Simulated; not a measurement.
# Current across vacuum gaps: Al(111) / 3.5 Å vacuum / Al(111) and others, part 2 of 2

Wanted: the decay constant and apparent barrier from a series of gaps about Al(111) / 3.5 Å vacuum / Al(111).

unnamed code; plane-wave DFT, PBEsol, PAW files; density and current solved under bias between two reservoirs (Landauer), atoms on ideal sites.

So far, voltage drop at 0.25 V (V): step 2 (the sweep at 3.5 Å) 0.127; step 3 (another cell, gap width 4.5 A, plane to plane) 0.217.

## Step 4: The sweep at 5.5 Å, gap width 5.5 A, plane to plane

The electrodes are moved to 5.5 Å; the physical settings stay.

5

The cell differs from the one that the last finished run ended in (c 65.242 → 66.242 Å).

The input, input.yaml:

```yaml
crystal:
  lattice:
    - [2.862347037, 0.0, 0.0]
    - [-1.4311735185, 2.4788652485, 0.0]
    - [0.0, 0.0, 66.2419313834]
  atoms:
    - { symbol: Al, position: [0.0, 0.0, 0.1056732473] }
    - { symbol: Al, position: [0.3333333333, 0.6666666667, 0.1409544736] }
    - { symbol: Al, position: [0.6666666667, 0.3333333333, 0.1762356999] }
    - { symbol: Al, position: [0.0, 0.0, 0.2115169261] }
    - { symbol: Al, position: [0.3333333333, 0.6666666667, 0.2467981524] }
    - { symbol: Al, position: [0.6666666667, 0.3333333333, 0.2820793787] }
    - { symbol: Al, position: [0.0, 0.0, 0.3173606049] }
    - { symbol: Al, position: [0.3333333333, 0.6666666667, 0.3526418312] }
    - { symbol: Al, position: [0.6666666667, 0.3333333333, 0.3879230574] }
    - { symbol: Al, position: [0.0, 0.0, 0.4232042837] }
    - { symbol: Al, position: [0.3333333333, 0.6666666667, 0.45848551] }
    - { symbol: Al, position: [0.0, 0.0, 0.54151449] }
    - { symbol: Al, position: [0.3333333333, 0.6666666667, 0.5767957163] }
    - { symbol: Al, position: [0.6666666667, 0.3333333333, 0.6120769426] }
    - { symbol: Al, position: [0.0, 0.0, 0.6473581688] }
    - { symbol: Al, position: [0.3333333333, 0.6666666667, 0.6826393951] }
    - { symbol: Al, position: [0.6666666667, 0.3333333333, 0.7179206213] }
    - { symbol: Al, position: [0.0, 0.0, 0.7532018476] }
    - { symbol: Al, position: [0.3333333333, 0.6666666667, 0.7884830739] }
    - { symbol: Al, position: [0.6666666667, 0.3333333333, 0.8237643001] }
    - { symbol: Al, position: [0.0, 0.0, 0.8590455264] }
    - { symbol: Al, position: [0.3333333333, 0.6666666667, 0.8943267527] }
kpoints:
  mp_grid: { grid: [8, 8, 1] }
hamiltonian:
  xc: pbesol
scf:
  occupations: { method: fermi_dirac, width: 0.1 }
  max_iter: 80
output:
  current_voltage:
    leads: [[4, 5], [15, 16]]
    bias: [0.25, 0.5, 1.0]
    kmesh: [18, 18]
    de: 0.036
    electrode_ends: [10, 11]
  write_potential: true
  write_density: true
  volumetric_format: npy
```

On the command line:

```console
$ dft run input.yaml --threads 8 --pin off --max-ram 14336MiB --backend cpu --events-out ev --progress --plain --runs-dir out
```

Numbers of over 12 decimals in the logs are rounded to 6 here.

The log of the run:

```text
[...]
Crystal: 22 atoms, lattice volume = 470.011 Å³
Basis set: ecut = 420 eV, 9221 PW (Γ)
Bands: 55, of which v1, the nominal top of the filled ones, is band 33 counted from 1 (32 counted from 0)
Symmetry: 12 space group operations
[...]
k-points: 10 of 64
[...]
k-point 2: bands = [... 29 lower, 6.1065, 6.8711, 6.9505, 7.3122, 7.3723, 7.6522, 7.6534, 7.7564, ... 18 higher]
  k-point 9: bands = [... 29 lower, 3.9264, 4.0426, 4.0457, 4.0947, 4.0958, 4.3129, 4.3130, 4.5094, ... 18 higher]
--- Current–voltage curve ---
[...]
electrodes : end at 30.37 and 35.87 Å
  density    : 95 bands, filled at a thermal energy of 1.000e-1 eV; current at 300 K
[...]
At 0 V the conductance is 2.7888e-6 S, 3.9304e13 S/m².
[key lines of the parts left out:]
SCF converged after 7 iterations
Free energy (F): -11538.360581 eV
Fermi energy:    5.127114 eV
```

Run time: 72 s. Hardware: 8 threads of Arm Neoverse V2, shared host; peak memory 2.5 GiB.

This step gave:

```yaml
free_energy: -11538.3606 eV
energy_at_zero_smearing: -11538.2073 eV
fermi_energy: 5.127 eV
conductance_at_0_v: 3.93e13 S/m²
conductance_at_0_v_per_cell: 0.03599 G₀
current_at_0p25_v: 6.35e-7 A
voltage_drop_at_0p25_v: 0.2442 V
current_at_0p5_v: 1.30e-6 A
voltage_drop_at_0p5_v: 0.4888 V
current_at_1_v: 2.63e-6 A
voltage_drop_at_1_v: 0.9795 V
i_v_at_the_lowest_positive_bias_per_cell: 0.03276 G₀
```

Cell area 7.095 Å². Current through one cell, I against bias:

| bias (V) | current through one cell, I (μA) |
| --- | --- |
| 0.000 | 0 |
| 0.250 | 0.635 |
| 0.500 | 1.30 |
| 1.000 | 2.63 |

I/V at 0.25 V is 0.03276 G0 per cell, against 0.1744 at 4.5 Å.

## Step 5: Gap of 6.5 Å, plane to plane

The electrodes are moved to 6.5 Å; the physical settings stay.

 

The cell differs from the one that the last finished run ended in (c 66.242 → 67.242 Å).

The input, input.yaml:

```yaml
crystal:
  lattice:
    - [2.862347037, 0.0, 0.0]
    - [-1.4311735185, 2.4788652485, 0.0]
    - [0.0, 0.0, 67.2419313834]
  atoms:
    - { symbol: Al, position: [0.0, 0.0, 0.1041017094] }
    - { symbol: Al, position: [0.3333333333, 0.6666666667, 0.1388582448] }
    - { symbol: Al, position: [0.6666666667, 0.3333333333, 0.1736147802] }
    - { symbol: Al, position: [0.0, 0.0, 0.2083713156] }
    - { symbol: Al, position: [0.3333333333, 0.6666666667, 0.243127851] }
    - { symbol: Al, position: [0.6666666667, 0.3333333333, 0.2778843864] }
    - { symbol: Al, position: [0.0, 0.0, 0.3126409219] }
    - { symbol: Al, position: [0.3333333333, 0.6666666667, 0.3473974573] }
    - { symbol: Al, position: [0.6666666667, 0.3333333333, 0.3821539927] }
    - { symbol: Al, position: [0.0, 0.0, 0.4169105281] }
    - { symbol: Al, position: [0.3333333333, 0.6666666667, 0.4516670635] }
    - { symbol: Al, position: [0.0, 0.0, 0.5483329365] }
    - { symbol: Al, position: [0.3333333333, 0.6666666667, 0.5830894719] }
    - { symbol: Al, position: [0.6666666667, 0.3333333333, 0.6178460073] }
    - { symbol: Al, position: [0.0, 0.0, 0.6526025427] }
    - { symbol: Al, position: [0.3333333333, 0.6666666667, 0.6873590781] }
    - { symbol: Al, position: [0.6666666667, 0.3333333333, 0.7221156136] }
    - { symbol: Al, position: [0.0, 0.0, 0.756872149] }
    - { symbol: Al, position: [0.3333333333, 0.6666666667, 0.7916286844] }
    - { symbol: Al, position: [0.6666666667, 0.3333333333, 0.8263852198] }
    - { symbol: Al, position: [0.0, 0.0, 0.8611417552] }
    - { symbol: Al, position: [0.3333333333, 0.6666666667, 0.8958982906] }
kpoints:
  mp_grid: { grid: [8, 8, 1] }
hamiltonian:
  xc: pbesol
scf:
  occupations: { method: fermi_dirac, width: 0.1 }
  max_iter: 80
output:
  current_voltage:
    leads: [[4, 5], [15, 16]]
    bias: [0.25, 0.5, 1.0]
    kmesh: [18, 18]
    de: 0.036
    electrode_ends: [10, 11]
  write_potential: true
  write_density: true
  volumetric_format: npy
```

The log of the run:

```text
[...]
Crystal: 22 atoms, lattice volume = 477.107 Å³
Basis set: ecut = 420 eV, 9381 PW (Γ)
Bands: 55, of which v1, the nominal top of the filled ones, is band 33 counted from 1 (32 counted from 0)
Symmetry: 12 space group operations
[...]
k-points: 10 of 64
[...]
k-point 2: bands = [... 29 lower, 5.9399, 6.7598, 6.7954, 7.1928, 7.2220, 7.5177, 7.5182, 7.6465, ... 18 higher]
  k-point 9: bands = [... 29 lower, 3.7914, 3.9085, 3.9091, 3.9601, 3.9603, 4.1780, 4.1780, 4.3741, ... 18 higher]
--- Current–voltage curve ---
[...]
electrodes : end at 30.37 and 36.87 Å
  density    : 95 bands, filled at a thermal energy of 1.000e-1 eV; current at 300 K
[...]
At 0 V the conductance is 5.5104e-7 S, 7.7661e12 S/m².
[key lines of the parts left out:]
SCF converged after 6 iterations
Free energy (F): -11538.347898 eV
Fermi energy:    4.992083 eV
```

Wall time 74 s (8 threads); peak memory 2.5 GiB.

This step gave:

```yaml
free_energy: -11538.3479 eV
energy_at_zero_smearing: -11538.1941 eV
fermi_energy: 4.992 eV
conductance_at_0_v: 7.77e12 S/m²
conductance_at_0_v_per_cell: 0.007112 G₀
current_at_0p25_v: 8.74e-8 A
voltage_drop_at_0p25_v: 0.2482 V
current_at_0p5_v: 1.78e-7 A
voltage_drop_at_0p5_v: 0.4966 V
current_at_1_v: 3.66e-7 A
voltage_drop_at_1_v: 0.9936 V
i_v_at_the_lowest_positive_bias_per_cell: 0.004514 G₀
```

Cell area 7.095 Å². The current through one cell, I by bias:

| bias (V) | current through one cell, I (nA) |
| --- | --- |
| 0.000 | 0 |
| 0.250 | 87.4 |
| 0.500 | 178 |
| 1.000 | 366 |

I/V at 0.25 V is 0.004514 G0 per cell, against 0.03276 at 5.5 Å. The conductance at 0 V is 1.6 times that: the program adds narrow levels between its energy steps, which lift the value at 0 V over the thermal mean of the listed points, 0.0046, and weigh less under bias.

By hand for the two widest gaps: β = ln(0.0328/0.00451) / (6.5 − 5.5) Å = 1.98 Å⁻¹, and ħ²β²/8m = 0.9525 eV Å² × β² = 3.74 eV.

## Step 6: Cost and result by level

Times are for 8 threads of Arm Neoverse V2, shared host. The runs compared:

| no. | gap width (A, plane to plane) | I/V at the lowest positive bias, per cell (G₀) | current at 0.25 V (A) | current at 0.5 V (A) | time | memory (GiB) |
| --- | --- | --- | --- | --- | --- | --- |
| 1 | 3.5 | 0.6145 | 1.19e-5 | 2.36e-5 | 73 s | 2.4 |
| 2 | 4.5 | 0.1744 | 3.38e-6 | 6.89e-6 | 75 s | 2.4 |
| 3 | 5.5 | 0.03276 | 6.35e-7 | 1.30e-6 | 72 s | 2.5 |
| 4 | 6.5 | 0.004514 | 8.74e-8 | 1.78e-7 | 74 s | 2.5 |

The runs together. Table of transmission per spin at 0 V, zone mean by energy, zero at the Fermi level:

| energy (eV) | 3.5 | 4.5 | 5.5 | 6.5 |
| --- | --- | --- | --- | --- |
| -0.288 | 0.636 | 0.162 | 0.0272 | 0.00338 |
| -0.252 | 0.624 | 0.166 | 0.0271 | 0.00347 |
| -0.216 | 0.614 | 0.161 | 0.0276 | 0.00358 |
| -0.180 | 0.611 | 0.162 | 0.0282 | 0.00371 |
| -0.144 | 0.629 | 0.165 | 0.0290 | 0.00385 |
| -0.108 | 0.604 | 0.165 | 0.0296 | 0.00399 |
| -0.072 | 0.603 | 0.166 | 0.0303 | 0.00413 |
| -0.036 | 0.602 | 0.168 | 0.0311 | 0.00428 |
| 0.000 | 0.614 | 0.173 | 0.0323 | 0.00446 |
| 0.036 | 0.636 | 0.177 | 0.0649 | 0.00504 |
| 0.072 | 0.641 | 0.191 | 0.0338 | 0.00479 |
| 0.108 | 0.643 | 0.183 | 0.0370 | 0.00532 |
| 0.144 | 0.651 | 0.185 | 0.0356 | 0.00515 |
| 0.180 | 0.625 | 0.188 | 0.0363 | 0.00533 |
| 0.216 | 0.629 | 0.189 | 0.0374 | 0.00553 |
| 0.252 | 0.643 | 0.216 | 0.0385 | 0.00575 |
| 0.288 | 0.660 | 0.199 | 0.0598 | 0.00616 |

## Step 7: Summary of results

```
I/V at 0.25 V, gap 3.5 Å                      : 0.6145 G0 per cell
I/V at 0.25 V, gap 4.5 Å                      : 0.1744 G0 per cell
I/V at 0.25 V, gap 5.5 Å                      : 0.03276 G0 per cell
I/V at 0.25 V, gap 6.5 Å                      : 0.004514 G0 per cell
decay constant β over all gaps                : 1.64 Å⁻¹
decay constant β between the two widest gaps  : 1.98 Å⁻¹
apparent barrier ħ²β²/8m from the widest gaps : 3.74 eV
```

What this shows: Between the two widest gaps the current (at 0.25 V) falls by a factor of 7.3 per ångström (β = 2.0 Å⁻¹), an apparent barrier of 3.7 eV. The gaps are counted from plane to plane of nuclei. Over all gaps β is 1.6 Å⁻¹, lower, since the current saturates towards contact (0.61 G0 per cell at 3.5 Å). An apparent barrier under the work function is expected while the two surface potentials overlap. The conductance at 0 V is 1.6 times I/V at 6.5 Å. At 6.5 Å the program adds narrow levels between its energy steps, which lift the value at 0 V over the thermal mean of the listed points, 0.0046, and weigh less under bias. The decay is taken from the current. At 1 V the share of the bias that falls between the cuts in the two leads rises from 55 % at 3.5 Å to 99.4 % at 6.5 Å. On every other k-point the current at 4.5 Å differs by up to 3.3 % (at 0.25 V), a sign, though no proof, that the mesh serves.

[Logs are printed without paths, hosts, clocks, repeated set-up lines and the standing remarks that a program may print on its own settings, such as how far it seeks lower states.]

[Hosts, paths, dates, database ids (printed as entryN), source tags and the programs' standing remarks are cut or masked in the printed files.]
